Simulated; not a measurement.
**Li(100) / 2 layers MgS / Pb(100): current against voltage**

How much leaks through the barrier in Li(100) / 2 layers MgS / Pb(100)?

Program: an electronic-structure code. Level of theory: plane-wave DFT, PBE+D3(BJ), PAW files; relaxation of a short slab with its lowest layers held; PAW set soft_1, in the first sound run; inputs show where later runs differ. Results are calculated unless marked as measured.

## 1. Starting point

The cell holds 12 atoms: 4 Li, 2 S, 2 Mg and 4 Pb. Its edges and angles: a = 3.510 Å, b = 3.510 Å, c = 36.006 Å, α = 90.0°, β = 90.0°, γ = 90.0°. It derives from MgS and Li and Pb. Vacuum lies along c.

## 2. Relaxing the junction's middle

The distances at the junction aren't known in advance. A short slab of four layers a side finds them cheaply; its lowest layers are held. D3(BJ) dispersion is added in case the barrier binds weakly; it also acts between the metal's atoms, where it tends to overbind.

input.yaml reads:

```yaml
crystal:
  lattice:
    - [3.51, 0.0, 0.0]
    - [0.0, 3.51, 0.0]
    - [0.0, 0.0, 36.0060036518]
  atoms:
    - { symbol: Li, position: [0.5, 0.5, 0.1666388766] }
    - { symbol: Li, position: [0.0, 0.0, 0.215380748] }
    - { symbol: Li, position: [0.5, 0.5, 0.2641226194] }
    - { symbol: Li, position: [0.0, 0.0, 0.3128644908] }
    - { symbol: S, position: [0.0, 0.0, 0.3878485021] }
    - { symbol: Mg, position: [0.5, 0.5, 0.3878485021] }
    - { symbol: S, position: [0.5, 0.5, 0.4634934026] }
    - { symbol: Mg, position: [0.0, 0.0, 0.4634934026] }
    - { symbol: Pb, position: [0.5, 0.5, 0.5448790558] }
    - { symbol: Pb, position: [0.0, 0.0, 0.6132665989] }
    - { symbol: Pb, position: [0.5, 0.5, 0.681654142] }
    - { symbol: Pb, position: [0.0, 0.0, 0.7500416851] }
kpoints:
  mp_grid: { grid: [7, 7, 1] }
hamiltonian:
  xc: pbe
  dispersion: d3bj
  pseudopotentials: { kind: paw, paw: { folder: soft_1 } }
scf:
  occupations: { method: fermi_dirac, width: 0.1 }
relax:
  f_tol: 0.03
  max_steps: 80
  constraints: [{ sites: [0, 1] }]
output:
  write_potential: true
  write_density: true
  volumetric_format: npy
```

On the command line:

```console
$ dft run input.yaml --threads 4 --pin off --max-ram 15360MiB --backend cpu --events-out ev --progress --plain --runs-dir out
```

Numbers of over 12 decimals in the logs are rounded to 6 here.

Output:

```text
Engine: dft, aarch64-unknown-linux-gnu
Pseudopotentials: kind: paw
Pseudopotential: Li, paw, valence charge 3, recommended cutoff 420 eV (normal), soft_1/Li.paw
Pseudopotential: S, paw, valence charge 6, recommended cutoff 420 eV (normal), soft_1/S.paw
Pseudopotential: Mg, paw, valence charge 10, recommended cutoff 420 eV (normal), soft_1/Mg.paw
Pseudopotential: Pb, paw, valence charge 14, recommended cutoff 420 eV (normal), soft_1/Pb.paw
Functional definition: PBE
  parameter kappa = 0.804
  parameter beta = 0.066725
  exchange = pbe_x(kappa = kappa, mu = beta*pi^2/3)
  correlation = pbe_c(beta = beta)
Crystal: 12 atoms, lattice volume = 443.598 Å³
Basis set: ecut = 420 eV, 8621 PW (Γ), exchange–correlation on 48×48×486 points (8 copies of the dense FFT grid, shifted against one another)
Bands: 62, of which v1, the nominal top of the filled ones, is band 50 counted from 1 (49 counted from 0)
Symmetry: 8 space group operations
Space group: P4mm (ITA 99), of the structure as read, at distance tolerance 7.6e-5 Å
k-points: 10 of 49
Non-local potential: Li, projectors of the file, l = 0: 3, l = 1: 2, l = 2: 1
Non-local potential: S, projectors of the file, l = 0: 2, l = 1: 2, l = 2: 1
Non-local potential: Mg, projectors of the file, l = 0: 3, l = 1: 2, l = 2: 1
Non-local potential: Pb, projectors of the file, l = 0: 2, l = 1: 2, l = 2: 2, l = 3: 1
PAW form: soft (Blöchl's): semilocal exchange-correlation on the pseudo side does not see the compensation charge
PAW one-centre angular grid: Li, 110 points (default); XC on 96 Gauss nodes
PAW one-centre angular grid: S, 110 points (default); XC on 64 Gauss nodes
PAW one-centre angular grid: Mg, 110 points (default); XC on 64 Gauss nodes
PAW one-centre angular grid: Pb, 590 points (default); XC on 64 Gauss nodes
Initial density: superposition of atomic densities (neutral atoms: chi_scale 0, normalization atom)
Initial wavefunctions: pseudopotential atomic-orbital guess
Functional: x = pbe(κ = 0.804, μ = 0.219515), c = pbe(β = 0.066725)
SCF iter   1: F=—  HF=-54115.368119 eV  |F-HF|=—  |Δ(HF+E_count)|=         —  Δρ=2.13e-2  dr2=6.38e1  ethr=3.10e-3  ⟨swp⟩=13.8  Hψ=3575  notcnv=0  defer=5
preconditioner: auto → LDOS  [metal: Δε(μ)=0.061 eV  Ē_g=13.532 eV  σ=0.100 eV  W_gap=0.15  n_scr=76 (ndim 8)  ℏωp=15.4 eV  f_vac=0.315  D(μ)=5.41/eV (n_scr^D=16)  β→1.0]
SCF iter   2: F=—  HF=-54113.395529 eV  |F-HF|=—  |Δ(HF+E_count)|=    1.97e0  Δρ=1.27e-2  dr2=2.32e0  ethr=3.10e-3  ⟨swp⟩=4.3  Hψ=1248  notcnv=0  defer=14
SCF iter   3: F=—  HF=-54113.167347 eV  |F-HF|=—  |Δ(HF+E_count)|=   2.28e-1  Δρ=4.30e-3  dr2=4.41e-1  ethr=2.32e-3  ⟨swp⟩=3.4  Hψ=1092  notcnv=0  defer=8
SCF iter   4: F=—  HF=-54113.121557 eV  |F-HF|=—  |Δ(HF+E_count)|=   4.58e-2  Δρ=1.25e-3  dr2=3.78e-2  ethr=4.41e-4  ⟨swp⟩=2.7  Hψ=895  notcnv=0  defer=8
SCF iter   5: F=—  HF=-54113.118721 eV  |F-HF|=—  |Δ(HF+E_count)|=   2.84e-3  Δρ=4.72e-4  dr2=2.91e-3  ethr=3.78e-5  ⟨swp⟩=2.0  Hψ=762  notcnv=0  defer=8
SCF iter   6: F=—  HF=-54113.119759 eV  |F-HF|=—  |Δ(HF+E_count)|=   1.04e-3  Δρ=1.64e-4  dr2=5.35e-4  ethr=2.91e-6  ⟨swp⟩=2.0  Hψ=735  notcnv=0  defer=8
SCF iter   7: F=—  HF=-54113.119799 eV  |F-HF|=—  |Δ(HF+E_count)|=   3.97e-5  Δρ=5.39e-5  dr2=7.32e-5  ethr=5.35e-7  ⟨swp⟩=2.0  Hψ=721  notcnv=0  defer=8
SCF iter   8: F=-54113.119804 eV  HF=-54113.119806 eV  |F-HF|=1.91e-6  |Δ(HF+E_count)|=   7.09e-6  Δρ=1.87e-5  dr2=8.57e-6  ethr=2.25e-8  ⟨swp⟩=13.4  Hψ=5779  notcnv=0
WARN: dispersion: an atom stands within reach of a switch of its C6 between two reference coordination numbers of its element: through that C6 alone, e_disp changes by 0.025 eV or more while the distances to its neighbours run over a stretch of 0.05 Å that contains this geometry (sites counted from 0 in the run's list of atoms or, in a supercell that it derives, in that cell's: here a list of 12) — site 11 (Pb): coordination number 3.731 (about 3.28 to 4.19 with every neighbour 0.05 Å farther or nearer), switch near 3.409 between the references 3.910 (weight 0.93) and 2.908 (weight 0.07), e_disp changing by some 0.03 eV. [rest of the remark cut]
SCF 1 converged in 8 iterations: F = -54113.119804 eV  dr2 = 8.57e-6
  greatest PAW one-centre occupation: 1.000 electrons in one spin orbital (limit 2), on the Mg atom at site 5 (counted from 0), in its partial waves of l = 0
relax step   1: F+E_penalty+E_count = -54113.11980424 eV  Δ(F+E_penalty+E_count) = +0.000e0 eV  max|allowed force component| = 6.791e-1 eV/Å  Δτ_max = 0.0000 Å  (8 SCF iters, dr2 threshold 2.25e-5 eV, accepted)
Initial density: handed on by an earlier stage of this run
Initial wavefunctions: those handed on with the density
iter 1 solved again at ethr=1.67e-4 eV; its pass at ethr=3.10e-3 eV (dr2=1.67e-1 eV) is discarded
SCF iter   1: F=—  HF=-54113.310771 eV  |F-HF|=—  |Δ(HF+E_count)|=         —  Δρ=3.77e-3  dr2=1.70e-1  ethr=1.67e-4  ⟨swp⟩=1.2  Hψ=2612  notcnv=0  defer=7
preconditioner: auto → LDOS  [metal: Δε(μ)=0.090 eV  Ē_g=13.729 eV  σ=0.100 eV  W_gap=0.22  n_scr=76 (ndim 8)  ℏωp=15.4 eV  f_vac=0.325  D(μ)=5.14/eV (n_scr^D=16)  β→1.0]
SCF iter   2: F=—  HF=-54113.315852 eV  |F-HF|=—  |Δ(HF+E_count)|=   5.08e-3  Δρ=2.93e-3  dr2=1.75e-1  ethr=1.67e-4  ⟨swp⟩=3.0  Hψ=1051  notcnv=0  defer=7
SCF iter   3: F=—  HF=-54113.290453 eV  |F-HF|=—  |Δ(HF+E_count)|=   2.54e-2  Δρ=3.94e-4  dr2=2.81e-3  ethr=1.67e-4  ⟨swp⟩=2.0  Hψ=826  notcnv=0  defer=7
SCF iter   4: F=—  HF=-54113.291263 eV  |F-HF|=—  |Δ(HF+E_count)|=   8.10e-4  Δρ=1.85e-4  dr2=7.87e-4  ethr=2.81e-6  ⟨swp⟩=2.0  Hψ=797  notcnv=0  defer=10
SCF iter   5: F=—  HF=-54113.291162 eV  |F-HF|=—  |Δ(HF+E_count)|=   1.01e-4  Δρ=6.21e-5  dr2=1.24e-4  ethr=7.87e-7  ⟨swp⟩=2.0  Hψ=765  notcnv=0  defer=10
SCF iter   6: F=-54113.291154 eV  HF=-54113.291155 eV  |F-HF|=8.94e-7  |Δ(HF+E_count)|=   7.45e-6  Δρ=1.69e-5  dr2=2.74e-6  ethr=2.88e-8  ⟨swp⟩=11.3  Hψ=5357  notcnv=0
SCF 2 converged in 6 iterations: F = -54113.291154 eV  dr2 = 2.74e-6
relax step   2: F+E_penalty+E_count = -54113.29115393 eV  Δ(F+E_penalty+E_count) = -1.713e-1 eV  max|allowed force component| = 3.144e-1 eV/Å  Δτ_max = 0.1911 Å  (6 SCF iters, dr2 threshold 2.88e-5 eV, accepted)
SCF iter   1: F=—  HF=-54113.373715 eV  |F-HF|=—  |Δ(HF+E_count)|=         —  Δρ=3.43e-3  dr2=4.25e-1  ethr=1.60e-3  ⟨swp⟩=5.8  Hψ=1785  notcnv=0  defer=2
preconditioner: auto → LDOS  [metal: Δε(μ)=0.117 eV  Ē_g=13.697 eV  σ=0.100 eV  W_gap=0.28  n_scr=76 (ndim 8)  ℏωp=15.4 eV  f_vac=0.324  D(μ)=4.81/eV (n_scr^D=16)  β→1.0]
SCF iter   2: F=—  HF=-54113.374046 eV  |F-HF|=—  |Δ(HF+E_count)|=   3.30e-4  Δρ=2.47e-3  dr2=1.81e-1  ethr=4.25e-4  ⟨swp⟩=2.9  Hψ=1010  notcnv=0  defer=8
SCF iter   3: F=—  HF=-54113.353361 eV  |F-HF|=—  |Δ(HF+E_count)|=   2.07e-2  Δρ=5.85e-4  dr2=5.77e-3  ethr=1.81e-4  ⟨swp⟩=2.0  Hψ=879  notcnv=0  defer=8
SCF iter   4: F=—  HF=-54113.353382 eV  |F-HF|=—  |Δ(HF+E_count)|=   2.08e-5  Δρ=1.96e-4  dr2=6.70e-4  ethr=5.77e-6  ⟨swp⟩=2.1  Hψ=785  notcnv=0  defer=8
SCF iter   5: F=—  HF=-54113.353346 eV  |F-HF|=—  |Δ(HF+E_count)|=   3.62e-5  Δρ=9.13e-5  dr2=1.94e-4  ethr=6.70e-7  ⟨swp⟩=2.2  Hψ=777  notcnv=0  defer=8
SCF iter   6: F=—  HF=-54113.353334 eV  |F-HF|=—  |Δ(HF+E_count)|=   1.15e-5  Δρ=2.76e-5  dr2=9.61e-6  ethr=1.94e-7  ⟨swp⟩=2.0  Hψ=721  notcnv=0  defer=8
SCF iter   7: F=-54113.353334 eV  HF=-54113.353336 eV  |F-HF|=1.41e-6  |Δ(HF+E_count)|=   1.67e-6  Δρ=1.43e-5  dr2=2.63e-6  ethr=6.18e-9  ⟨swp⟩=12.1  Hψ=5611  notcnv=0
SCF 3 converged in 7 iterations: F = -54113.353334 eV  dr2 = 2.63e-6
relax step   3: F+E_penalty+E_count = -54113.35333428 eV  Δ(F+E_penalty+E_count) = -6.218e-2 eV  max|allowed force component| = 2.730e-1 eV/Å  Δτ_max = 0.2000 Å  (7 SCF iters, dr2 threshold 6.18e-6 eV, accepted)
[...]
relax step   4: F+E_penalty+E_count = -54113.39122809 eV  Δ(F+E_penalty+E_count) = -3.789e-2 eV  max|allowed force component| = 9.177e-2 eV/Å  Δτ_max = 0.1934 Å  (6 SCF iters, dr2 threshold 1.60e-5 eV, accepted)
[...]
relax step   5: F+E_penalty+E_count = -54113.40611026 eV  Δ(F+E_penalty+E_count) = -1.488e-2 eV  max|allowed force component| = 7.393e-2 eV/Å  Δτ_max = 0.1914 Å  (8 SCF iters, dr2 threshold 9.52e-7 eV, accepted)
[...]
relax step   6: F+E_penalty+E_count = -54113.40893292 eV  Δ(F+E_penalty+E_count) = -2.823e-3 eV  max|allowed force component| = 1.020e-1 eV/Å  Δτ_max = 0.1740 Å  (9 SCF iters, accepted)
[...]
relax step   7: F+E_penalty+E_count = -54113.41334187 eV  Δ(F+E_penalty+E_count) = -4.409e-3 eV  max|allowed force component| = 4.999e-2 eV/Å  Δτ_max = 0.0788 Å  (6 SCF iters, dr2 threshold 6.75e-6 eV, accepted)
[...]
relax step   8: F+E_penalty+E_count = -54113.41488612 eV  Δ(F+E_penalty+E_count) = -1.544e-3 eV  max|allowed force component| = 1.088e-2 eV/Å  Δτ_max = 0.0447 Å  (8 SCF iters, accepted)
SCF iter   1: F=—  HF=-54113.414926 eV  |F-HF|=—  |Δ(HF+E_count)|=         —  Δρ=4.30e-4  dr2=3.77e-3  ethr=2.93e-4  ⟨swp⟩=3.9  Hψ=1264  notcnv=0  defer=9
preconditioner: auto → LDOS  [metal: Δε(μ)=0.150 eV  Ē_g=13.734 eV  σ=0.100 eV  W_gap=0.35  n_scr=76 (ndim 8)  ℏωp=15.4 eV  f_vac=0.334  D(μ)=4.48/eV (n_scr^D=14)  β→1.0]
SCF iter   2: F=—  HF=-54113.415058 eV  |F-HF|=—  |Δ(HF+E_count)|=   1.32e-4  Δρ=1.81e-4  dr2=8.12e-4  ethr=3.77e-6  ⟨swp⟩=2.8  Hψ=1133  notcnv=0  defer=9
SCF iter   3: F=—  HF=-54113.415019 eV  |F-HF|=—  |Δ(HF+E_count)|=   3.88e-5  Δρ=8.48e-5  dr2=8.05e-5  ethr=8.12e-7  ⟨swp⟩=2.1  Hψ=970  notcnv=0  defer=9
SCF iter   4: F=—  HF=-54113.415336 eV  |F-HF|=—  |Δ(HF+E_count)|=   3.16e-4  Δρ=1.56e-5  dr2=5.20e-6  ethr=8.05e-8  ⟨swp⟩=2.1  Hψ=1008  notcnv=0  defer=9
SCF iter   5: F=—  HF=-54113.415336 eV  |F-HF|=—  |Δ(HF+E_count)|=   1.36e-8  Δρ=8.53e-6  dr2=1.10e-6  ethr=5.20e-9  ⟨swp⟩=2.7  Hψ=775  notcnv=0  defer=9
SCF iter   6: F=-54113.415336 eV  HF=-54113.415336 eV  |F-HF|=1.23e-8  |Δ(HF+E_count)|=   1.30e-7  Δρ=2.56e-6  dr2=6.88e-8  ethr=1.00e-10  ⟨swp⟩=9.3  Hψ=4616  notcnv=0
SCF 9 converged in 6 iterations: F = -54113.415336 eV  dr2 = 6.88e-8
relax step   9: F+E_penalty+E_count = -54113.41533569 eV  Δ(F+E_penalty+E_count) = -4.496e-4 eV  max|allowed force component| = 9.975e-3 eV/Å  Δτ_max = 0.0354 Å  (6 SCF iters, accepted)
NSCF: frozen V_eff on 10 k-points
the band table was solved once a step of the walk had ended and its energy, with any forces and stress, was formed, with the checks that follow a solve (3142 applications of the Hamiltonian). They found nothing against the state; the energy, forces and stress were not computed again (output.eigenvalues in the input reference)
WARN: The output density's exchange-correlation potential varies sharply where the density is thin. Do not read a vacuum level from v_tot or v_xc, or from such a field of the output density. On a cell that repeats whose density bears no net charge and no dipole along the vacuum's axis use v_es (v_loc + v_h of the components); under efield.dipole_correction with no amplitude use v_es + v_field, which holds any externa [...]
SCF converged after 6 iterations
Free energy (F): -54113.415336 eV
Harris-Foulkes:  -54113.415336 eV  (|F-HF|=1.23e-8)
Internal energy: -54113.262833 eV  (E = F + TS)
E sigma→0 (E₀):  -54113.339084 eV
Entropy (-TS):   -0.152503 eV (-12.709 meV/atom)
Fermi energy:    3.487714 eV
--- Per-component energies (eV) ---
  E_band       = -1744.322283
  E_kinetic    = 1592.363149
  E_local      = -96100.951453  (includes V_loc(G=0)·N_el)
  E_nonlocal   = 1599.930228
  E_hartree    = 46625.193856
  E_xc         = -1089.507175
  E_vxc        = -831.448621  (∫ρ·V_xc dr)
  E_paw        = -43487.975230  (= ΣΔE_a)
  E_vpaw       = -1254.623470  (= ΣTr[D̂ρ^β])
  E_aug_tail   = 0.000706  (compensation charges beyond the density's cutoff)
  E_ewald      = 36750.918992
  E_disp       = -3.235905  (pairwise vdW)
  E_smearing   = -0.152503  (= −TS)
  E_closure    = -0.000000  (closes the sum)
  Σ components = -54113.415336   (vs F -54113.415336, Δ=0.00e0)
--- Forces (eV/Å), atoms counted from 1 ---
  atom   1  Li    -0.00000000     0.00000000     0.06381935
  atom   2  Li     0.00000000     0.00000000    -0.05759626
  atom   3  Li     0.00000000     0.00000000     0.00146342
  atom   4  Li    -0.00000000     0.00000000    -0.00133497
  atom   5  S      0.00000000     0.00000000    -0.00501508
  atom   6  Mg     0.00000000     0.00000000     0.00141098
  atom   7  S     -0.00000000     0.00000000    -0.00631168
  atom   8  Mg    -0.00000000     0.00000000     0.00997476
  atom   9  Pb     0.00000000     0.00000000    -0.00603374
  atom  10  Pb    -0.00000000     0.00000000     0.00418664
  atom  11  Pb     0.00000000     0.00000000    -0.00366539
  atom  12  Pb     0.00000000     0.00000000    -0.00088904
  max |Σ_I F_I| component: 8.98e-6 eV/Å
--- Band table (eV; the first three rows and the last of 10) ---
  k-point 0: bands = [... 46 lower, 1.6951, 2.9092, 3.4335, 4.6454, 5.1051, 5.4134, 5.8017, 5.8356, ... 8 higher]
  k-point 1: bands = [... 46 lower, 1.8825, 2.7106, 3.5963, 3.9061, 4.4102, 5.1092, 5.3921, 5.7776, ... 8 higher]
  k-point 2: bands = [... 46 lower, 1.2102, 2.3598, 2.3939, 2.7482, 3.9377, 4.4683, 4.6971, 4.7927, ... 8 higher]
  k-point 9: bands = [... 46 lower, 1.5893, 1.6642, 2.5287, 3.2901, 3.3482, 3.6359, 3.9721, 4.0029, ... 8 higher]
--- Relaxed structure (9 steps of the walk, 9 accepted, 0 SCFs on fresh bases) ---
  F+E_penalty+E_count = -54113.41533569 eV   max|allowed force component| = 9.975e-3 eV/Å
  atoms:
    - { symbol: Li, position: [0.5, 0.5, 0.1666388766] }
    - { symbol: Li, position: [0.0, 0.0, 0.215380748] }
    - { symbol: Li, position: [0.5, 0.5, 0.254460] }
    - { symbol: Li, position: [0, 0.0, 0.299465] }
    - { symbol: S, position: [0, 0.0, 0.365042] }
    - { symbol: Mg, position: [0.5, 0.5, 0.369560] }
    - { symbol: S, position: [0.5, 0.5, 0.441095] }
    - { symbol: Mg, position: [0, 0.0, 0.438019] }
    - { symbol: Pb, position: [0.5, 0.5, 0.536808] }
    - { symbol: Pb, position: [0, 0.0, 0.604572] }
    - { symbol: Pb, position: [0.5, 0.5, 0.677038] }
    - { symbol: Pb, position: [0, 0.0, 0.743896] }
```

Wall time 66 s (4 threads of Arm Neoverse V1, shared host); peak memory 0.97 GiB; 4.2 min of CPU time.

The steps of the relaxation:

| step | energy less that of the first step (eV) | largest force component (eV/Å) |
| --- | --- | --- |
| 1 | 0.0000 | 0.6791 |
| 2 | -0.1713 | 0.3144 |
| 3 | -0.2335 | 0.2730 |
| 4 | -0.2714 | 0.0918 |
| 5 | -0.2863 | 0.0739 |
| 6 | -0.2891 | 0.1020 |
| 7 | -0.2935 | 0.0500 |
| 8 | -0.2951 | 0.0109 |
| 9 | -0.2955 | 0.0100 |

Forces are held to the 8 operations that the run works with; a distortion that breaks them can't arise in this run.

The atoms that moved most (Å):

| atom | dx | dy | dz | length |
| --- | --- | --- | --- | --- |
| Mg8 | 0.000 | 0.000 | -0.917 | 0.917 |
| S5 | 0.000 | 0.000 | -0.821 | 0.821 |
| S7 | 0.000 | 0.000 | -0.806 | 0.806 |
| Mg6 | 0.000 | 0.000 | -0.659 | 0.659 |
| Li4 | 0.000 | 0.000 | -0.482 | 0.482 |
| Li3 | 0.000 | 0.000 | -0.348 | 0.348 |
| Pb10 | 0.000 | 0.000 | -0.313 | 0.313 |
| Pb9 | 0.000 | 0.000 | -0.291 | 0.291 |

Numbers from this step:

| Item | Value |
| --- | --- |
| free energy | -54113.4153 eV |
| energy at zero smearing | -54113.3391 eV |
| Fermi energy | 3.488 eV |

One spacing between layers goes from 1.75 Å at the start to 1.41 Å. The largest force component on a free atom ends at 0.0100 eV/Å, under the tolerance of 0.03, after 9 steps.

(Continued in part 2 of 2.)

[Logs are printed without paths, hosts, clocks, repeated set-up lines and the standing remarks that a program may print on its own settings, such as how far it seeks lower states.]

[Hosts, paths, dates, database ids (printed as entryN), source tags and the programs' standing remarks are cut or masked in the printed files.]
